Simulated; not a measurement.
# λ, α²F and ρ(T) of CoSi (P2_13)

The plan: relax CoSi (P2_13), check its phonons, and, if the lattice is stable, compute its Eliashberg function and ρ(T).

Calculated with an electronic-structure code; DFT PBE, scalar-relativistic, plane waves, PAW; PAW set soft_1.

### Step 1. Set-up

Symmetry: P2_13, No. 198, cubic system. Conventional cell: a = 4.438 Å, b = 4.438 Å, c = 4.438 Å, α = 90.00°, β = 90.00°, γ = 90.00°. Nearest to Co lie 7 Si at 2.28 to 2.47 Å. Nearest to Si lie 7 Co at 2.28 to 2.47 Å. Farther neighbours are not listed.

### Step 2. Relaxation

Lattice constant and positions set the bands and the force constants, so the cell is relaxed first.

input.yaml

```yaml
crystal:
  lattice:
    - [4.438, 0.0, 0.0]
    - [0.0, 4.438, 0.0]
    - [0.0, 0.0, 4.438]
  atoms:
    - { symbol: Co, position: [0.14, 0.14, 0.14] }
    - { symbol: Co, position: [0.36, 0.86, 0.64] }
    - { symbol: Co, position: [0.64, 0.36, 0.86] }
    - { symbol: Co, position: [0.86, 0.64, 0.36] }
    - { symbol: Si, position: [0.843, 0.843, 0.843] }
    - { symbol: Si, position: [0.657, 0.157, 0.343] }
    - { symbol: Si, position: [0.343, 0.657, 0.157] }
    - { symbol: Si, position: [0.157, 0.343, 0.657] }
kpoints:
  mp_grid: { grid: [6, 6, 6] }
hamiltonian:
  xc: pbe
  pseudopotentials: { kind: paw, paw: { folder: soft_1 } }
scf:
  occupations: { method: gaussian, width: 0.1 }
output:
  forces: true
  stress: true
  eigenvalues: true
relax:
  adjacent_minimum: "off"
  f_tol: 0.005
  max_steps: 80
  cell: { stress_tol: 0.05 }
```

On the command line:

```
$ dft run input.yaml --threads 16 --pin off --max-ram 92160MiB --backend cuda --events-out ev --progress --plain --runs-dir out --max-vram 78GiB
```

Numbers of over 12 decimals in the logs are rounded to 6 here.

The log of the run:

```text
Engine: dft, aarch64-unknown-linux-gnu
Pseudopotentials: kind: paw
Pseudopotential: Co, paw, valence charge 17, recommended cutoff 420 eV (normal), soft_1/Co.paw
Pseudopotential: Si, paw, valence charge 4, recommended cutoff 420 eV (normal), soft_1/Si.paw
Functional definition: PBE
  parameter kappa = 0.804
  parameter beta = 0.066725
  exchange = pbe_x(kappa = kappa, mu = beta*pi^2/3)
  correlation = pbe_c(beta = beta)
[...]
Crystal: 8 atoms, lattice volume = 87.410 Å³
Basis set: ecut = 420 eV, 1743 PW (Γ), exchange–correlation on 60×60×60 points (8 copies of the dense FFT grid, shifted against one another)
Bands: 51, of which v1, the nominal top of the filled ones, is band 42 counted from 1 (41 counted from 0)
Symmetry: 12 space group operations
Space group: P213 (ITA 198), of the structure as read, at distance tolerance 4.4e-5 Å
k-points: 24 of 216 (time reversal used)
Non-local potential: Co, projectors of the file, l = 0: 3, l = 1: 2, l = 2: 3, l = 3: 1
Non-local potential: Si, projectors of the file, l = 0: 2, l = 1: 2, l = 2: 1
PAW form: soft (Blöchl's): semilocal exchange-correlation on the pseudo side does not see the compensation charge
PAW one-centre angular grid: Co, 590 points (default); XC on 64 Gauss nodes
PAW one-centre angular grid: Si, 110 points (default); XC on 64 Gauss nodes
Initial density: superposition of atomic densities (chi_scale 0.1, normalization cell, long waves kept (reshape's long-wave potential 0.00 eV rms))
Initial wavefunctions: pseudopotential atomic-orbital guess
[...]
Functional: x = pbe(κ = 0.804, μ = 0.219515), c = pbe(β = 0.066725)
SCF iter   1: F=—  HF=-23054.432782 eV  |F-HF|=—  |Δ(HF+E_count)|=         —  Δρ=1.16e-1  dr2=1.16e1  ethr=3.10e-3  ⟨swp⟩=7.7  Hψ=4970  notcnv=0
preconditioner: auto → Kerker (q_TF=auto, 2.710 Å⁻¹)  [metal: Δε(μ)=0.046 eV  Ē_g=6.915 eV  σ=0.100 eV  W_gap=0.25  n_scr=26 (ndim 8)  ℏωp=28.6 eV  f_vac=0.000  D(μ)=1.87/eV (n_scr^D=6)]
SCF iter   2: F=—  HF=-23053.479001 eV  |F-HF|=—  |Δ(HF+E_count)|=   9.54e-1  Δρ=5.36e-2  dr2=3.34e0  ethr=3.10e-3  ⟨swp⟩=3.1  Hψ=2142  notcnv=0  defer=72
[...]
SCF iter   9: F=-23052.689064 eV  HF=-23052.689064 eV  |F-HF|=6.45e-9  |Δ(HF+E_count)|=   3.98e-8  Δρ=3.14e-6  dr2=1.00e-8  ethr=1.08e-10  ⟨swp⟩=3.0  Hψ=4209  notcnv=0
SCF 1 converged in 9 iterations: F = -23052.689064 eV  dr2 = 1.00e-8
  greatest PAW one-centre occupation: 1.000 electrons in one spin orbital (limit 2), on the Co atom at site 3 (counted from 0), in its partial waves of l = 1
relax step   1: F+E_penalty+E_count = -23052.68906371 eV  Δ(F+E_penalty+E_count) = +0.000e0 eV  max|allowed force component| = 1.523e-1 eV/Å  Δτ_max = 0.0000 Å  P = -0.227 GPa  Ω = 87.410 Å³  (9 SCF iters, dr2 threshold 1.00e-7 eV, accepted)
[...]
Crystal: 8 atoms, lattice volume = 87.283 Å³
[...]
iter 1 solved again at ethr=1.78e-6 eV; its pass at ethr=3.10e-3 eV (dr2=1.49e-3 eV) is discarded
SCF iter   1: F=—  HF=-23052.696685 eV  |F-HF|=—  |Δ(HF+E_count)|=         —  Δρ=1.27e-3  dr2=1.36e-3  ethr=1.78e-6  ⟨swp⟩=2.0  Hψ=4794  notcnv=0
preconditioner: auto → Kerker (q_TF=auto, 2.711 Å⁻¹)  [metal: Δε(μ)=0.093 eV  Ē_g=6.674 eV  σ=0.100 eV  W_gap=0.48  n_scr=26 (ndim 8)  ℏωp=28.7 eV  f_vac=0.000  D(μ)=1.54/eV (n_scr^D=6)]
SCF iter   2: F=—  HF=-23052.696730 eV  |F-HF|=—  |Δ(HF+E_count)|=   4.51e-5  Δρ=7.59e-4  dr2=5.35e-4  ethr=1.62e-6  ⟨swp⟩=1.0  Hψ=1224  notcnv=0
[...]
SCF iter   6: F=-23052.696809 eV  HF=-23052.696809 eV  |F-HF|=7.09e-10  |Δ(HF+E_count)|=   1.19e-8  Δρ=1.84e-6  dr2=2.47e-9  ethr=4.70e-11  ⟨swp⟩=2.2  Hψ=4477  notcnv=0
SCF 2 converged in 6 iterations: F = -23052.696809 eV  dr2 = 2.47e-9
  greatest PAW one-centre occupation: 1.000 electrons in one spin orbital (limit 2), on the Co atom at site 2 (counted from 0), in its partial waves of l = 1
relax step   2: F+E_penalty+E_count = -23052.69680913 eV  Δ(F+E_penalty+E_count) = -7.745e-3 eV  max|allowed force component| = 1.222e-1 eV/Å  Δτ_max = 0.0079 Å  P = -0.096 GPa  Ω = 87.283 Å³  energy of the carried Pulay correction = +6.871e-5 eV  (6 SCF iters, dr2 threshold 8.00e-7 eV, accepted)
[...]
Crystal: 8 atoms, lattice volume = 87.058 Å³
[...]
SCF 3 converged in 6 iterations: F = -23052.709431 eV  dr2 = 6.23e-8
relax step   3: F+E_penalty+E_count = -23052.70943103 eV  Δ(F+E_penalty+E_count) = -1.262e-2 eV  max|allowed force component| = 3.038e-2 eV/Å  Δτ_max = 0.0346 Å  P = -0.251 GPa  Ω = 87.058 Å³  energy of the carried Pulay correction = +1.912e-4 eV  (6 SCF iters, dr2 threshold 8.00e-7 eV, accepted)
[...]
relax step   4: F+E_penalty+E_count = -23052.71007688 eV  Δ(F+E_penalty+E_count) = -6.459e-4 eV  max|allowed force component| = 1.283e-2 eV/Å  Δτ_max = 0.0057 Å  P = +0.245 GPa  Ω = 86.909 Å³  energy of the carried Pulay correction = +2.723e-4 eV  (6 SCF iters, dr2 threshold 1.57e-7 eV, accepted)
[...]
relax step   5: F+E_penalty+E_count = -23052.71015517 eV  Δ(F+E_penalty+E_count) = -7.829e-5 eV  max|allowed force component| = 1.021e-3 eV/Å  Δτ_max = 0.0014 Å  P = -0.034 GPa  Ω = 87.012 Å³  energy of the carried Pulay correction = +2.163e-4 eV  (6 SCF iters, dr2 threshold 1.50e-7 eV, accepted)
[...]
SCF 6 converged in 6 iterations: F = -23052.709914 eV  dr2 = 3.94e-12
relax step   6: F+E_penalty+E_count = -23052.70991364 eV  Δ(F+E_penalty+E_count) = +2.415e-4 eV  max|allowed force component| = 1.019e-3 eV/Å  Δτ_max = 0.0000 Å  P = -0.033 GPa  Ω = 87.012 Å³  stress off target by 3.27e-2 GPa  SCF on the basis re-selected at this cell (its energy is not comparable with the rows above)  (6 SCF iters)
[...]
SCF converged after 6 iterations
Free energy (F): -23052.709914 eV
Harris-Foulkes:  -23052.709914 eV  (|F-HF|=3.64e-12)
Internal energy: -23052.702455 eV  (E = F + TS)
E sigma→0 (E₀):  -23052.706184 eV
Entropy (-TS):   -0.007459 eV (-0.932 meV/atom)
Fermi energy:    16.693210 eV
--- Per-component energies (eV) ---
  E_band       = -947.842352
  E_kinetic    = 1366.791667
  E_local      = -13483.948663  (includes V_loc(G=0)·N_el)
  E_nonlocal   = 1839.372239
  E_hartree    = 6137.614639
  E_xc         = -607.039986
  E_vxc        = -682.821962  (∫ρ·V_xc dr)
  E_paw        = -8351.849085  (= ΣΔE_a)
  E_vpaw       = -2262.465198  (= ΣTr[D̂ρ^β])
  E_aug_tail   = 0.000060  (compensation charges beyond the density's cutoff)
  E_ewald      = -9953.643326
  E_smearing   = -0.007459  (= −TS)
  E_closure    = 0.000000  (closes the sum)
  Σ components = -23052.709914   (vs F -23052.709914, Δ=0.00e0)
--- Forces (eV/Å), atoms counted from 1 ---
  atom   1  Co    -0.00038165    -0.00038165    -0.00038165
  atom   2  Co     0.00038165     0.00038165    -0.00038165
  atom   3  Co    -0.00038165     0.00038165     0.00038165
  atom   4  Co     0.00038165    -0.00038165     0.00038165
  atom   5  Si     0.00101855     0.00101855     0.00101855
  atom   6  Si    -0.00101855    -0.00101855     0.00101855
  atom   7  Si     0.00101855    -0.00101855    -0.00101855
  atom   8  Si    -0.00101855     0.00101855    -0.00101855
  max |Σ_I F_I| component: 6.81e-17 eV/Å
--- Stress (GPa, compression-positive) ---
       -0.032701      -0.000000       0.000000
       -0.000000      -0.032701       0.000000
        0.000000       0.000000      -0.032701
  P = ⅓ Tr σ = -0.0327 GPa (-0.327 kbar)
--- Band table (eV; the first three rows and the last of 24) ---
  k-point 0: bands = [... 38 lower, 15.8921, 15.8921, 16.6657, 16.6657, 16.6657, 19.1647, 19.1647, 19.1647, ... 5 higher]
  k-point 1: bands = [... 38 lower, 15.9003, 15.9706, 16.4340, 16.5843, 17.1079, 18.5368, 18.6630, 18.9152, ... 5 higher]
  k-point 2: bands = [... 38 lower, 15.9407, 16.0116, 16.2884, 16.3709, 17.5355, 18.0763, 18.2180, 18.3682, ... 5 higher]
  k-point 23: bands = [... 38 lower, 15.4493, 15.4493, 16.4513, 16.4513, 16.4513, 16.4513, 22.0493, 22.0493, ... 5 higher]
--- Relaxed structure (5 steps of the walk, 5 accepted, 1 SCFs on fresh bases) ---
  F+E_penalty+E_count = -23052.70991364 eV   max|allowed force component| = 1.019e-3 eV/Å   (the final SCF, on the basis selected at the relaxed cell)
  cell:  # Å, volume = 87.0120 Å³
    - [4.431251, 0, 0]
    - [0, 4.431251, 0]
    - [0, 0, 4.431251]
  atoms:
    - { symbol: Co, position: [0.145007, 0.145007, 0.145007] }
    - { symbol: Co, position: [0.354993, 0.854993, 0.645007] }
    - { symbol: Co, position: [0.645007, 0.354993, 0.854993] }
    - { symbol: Co, position: [0.854993, 0.645007, 0.354993] }
    - { symbol: Si, position: [0.843166, 0.843166, 0.843166] }
    - { symbol: Si, position: [0.656834, 0.156834, 0.343166] }
    - { symbol: Si, position: [0.343166, 0.656834, 0.156834] }
    - { symbol: Si, position: [0.156834, 0.343166, 0.656834] }
```

Elapsed: 4 s, on 1 × NVIDIA GB200 with 16 threads of Arm Neoverse V2, shared host; peak memory 1.2 GiB; 7.6 s of CPU time.

This run has no spin polarisation, although Co can carry a moment.

Step by step:

| step | energy less that of the first step (eV) | largest force component (eV/Å) | pressure (GPa) | volume (Å³) |
| --- | --- | --- | --- | --- |
| 1 | 0.0000 | 0.1523 | -0.23 | 87.41 |
| 2 | -0.0077 | 0.1222 | -0.10 | 87.28 |
| 3 | -0.0204 | 0.0304 | -0.25 | 87.06 |
| 4 | -0.0210 | 0.0128 | 0.24 | 86.91 |
| 5 | -0.0211 | 0.0010 | -0.03 | 87.01 |
| 6 | -0.0209 | 0.0010 | -0.03 | 87.01 |

The log counts 1 steps on a newly chosen plane-wave basis, not all of them marked here; energy and pressure can jump at such steps.

The run keeps the 12 symmetry operations that it works with, so distortions that break them were not tested.

```
conventional cell, symmetrised  before  after  change
                         a (Å)   4.438  4.431  -0.2 %
                         b (Å)   4.438  4.431  -0.2 %
                         c (Å)   4.438  4.431  -0.2 %
              volume (Å³/atom)   10.93  10.88  -0.5 %
```

The atoms that moved most (Å, as changes of fractional coordinates times the final cell):

```
atom      dx      dy      dz  length
 Co1   0.022   0.022   0.022   0.038
 Co2  -0.022  -0.022   0.022   0.038
 Co3   0.022  -0.022  -0.022   0.038
 Co4  -0.022   0.022  -0.022   0.038
```

Numbers from this step:

```
pressure          : -0.03270 GPa
volume per atom   : 10.88 Å³/atom
metallic on mesh  : yes
gap on the k-mesh : 0 eV
```

The largest force is now 0.0010 eV/Å and the largest stress component 0.033 GPa.

### Step 3. Relaxing tightly for phonons

Phonons are second derivatives about the minimum, so the remaining forces must be small: the thresholds are tightened.

input.yaml

```yaml
crystal:
  lattice:
    - [4.4312512527, 0.0, 0.0]
    - [0.0, 4.4312512527, 0.0]
    - [0.0, 0.0, 4.4312512527]
  atoms:
    - { symbol: Co, position: [0.1450065509, 0.1450065509, 0.1450065509] }
    - { symbol: Co, position: [0.3549934491, 0.8549934491, 0.6450065509] }
    - { symbol: Co, position: [0.6450065509, 0.3549934491, 0.8549934491] }
    - { symbol: Co, position: [0.8549934491, 0.6450065509, 0.3549934491] }
    - { symbol: Si, position: [0.8431655068, 0.8431655068, 0.8431655068] }
    - { symbol: Si, position: [0.6568344932, 0.1568344932, 0.3431655068] }
    - { symbol: Si, position: [0.3431655068, 0.6568344932, 0.1568344932] }
    - { symbol: Si, position: [0.1568344932, 0.3431655068, 0.6568344932] }
kpoints:
  mp_grid: { grid: [6, 6, 6] }
hamiltonian:
  xc: pbe
  pseudopotentials: { kind: paw, paw: { folder: soft_1 } }
scf:
  occupations: { method: methfessel_paxton, width: 0.2 }
output:
  forces: true
  stress: true
  eigenvalues: true
relax:
  adjacent_minimum: "off"
  f_tol: 0.001
  max_steps: 60
  cell: { stress_tol: 0.01 }
```

The log of the run:

```text
[the first part of the log is left out]
  atom   2  Co    -0.00046246    -0.00046246     0.00046246
  atom   3  Co     0.00046246    -0.00046246    -0.00046246
  atom   4  Co    -0.00046246     0.00046246    -0.00046246
  atom   5  Si     0.00008584     0.00008584     0.00008584
  atom   6  Si    -0.00008584    -0.00008584     0.00008584
  atom   7  Si     0.00008584    -0.00008584    -0.00008584
  atom   8  Si    -0.00008584     0.00008584    -0.00008584
  max |Σ_I F_I| component: 3.70e-17 eV/Å
--- Stress (GPa, compression-positive) ---
[...]
cell:  # Å, volume = 86.9796 Å³
    - [4.430701, 0, 0]
    - [0, 4.430701, 0]
    - [0, 0, 4.430701]
  atoms:
    - { symbol: Co, position: [0.145035, 0.145035, 0.145035] }
    - { symbol: Co, position: [0.354965, 0.854965, 0.645035] }
    - { symbol: Co, position: [0.645035, 0.354965, 0.854965] }
    - { symbol: Co, position: [0.854965, 0.645035, 0.354965] }
    - { symbol: Si, position: [0.843162, 0.843162, 0.843162] }
    - { symbol: Si, position: [0.656838, 0.156838, 0.343162] }
    - { symbol: Si, position: [0.343162, 0.656838, 0.156838] }
    - { symbol: Si, position: [0.156838, 0.343162, 0.656838] }
[key lines of the parts left out:]
P = ⅓ Tr σ = 0.0022 GPa (0.022 kbar)
```

It took 3 s on 1 × NVIDIA GB200 with 16 threads; peak memory 1.1 GiB.

Little changed from the start: no atom moved by 0.005 Å and no cell edge by 0.1 %.

Numbers from this step:

- pressure: 0.002235 GPa
- volume per atom: 10.87 Å³/atom

The largest force is now 4.6e-4 eV/Å and the largest stress component 0.0022 GPa, small enough for phonons.

[end of part 1 of 2]

[Logs are printed without paths, hosts, clocks, repeated set-up lines and the standing remarks that a program may print on its own settings, such as how far it seeks lower states.]

[Hosts, paths, dates, database ids (printed as entryN), source tags and the programs' standing remarks are cut or masked in the printed files.]
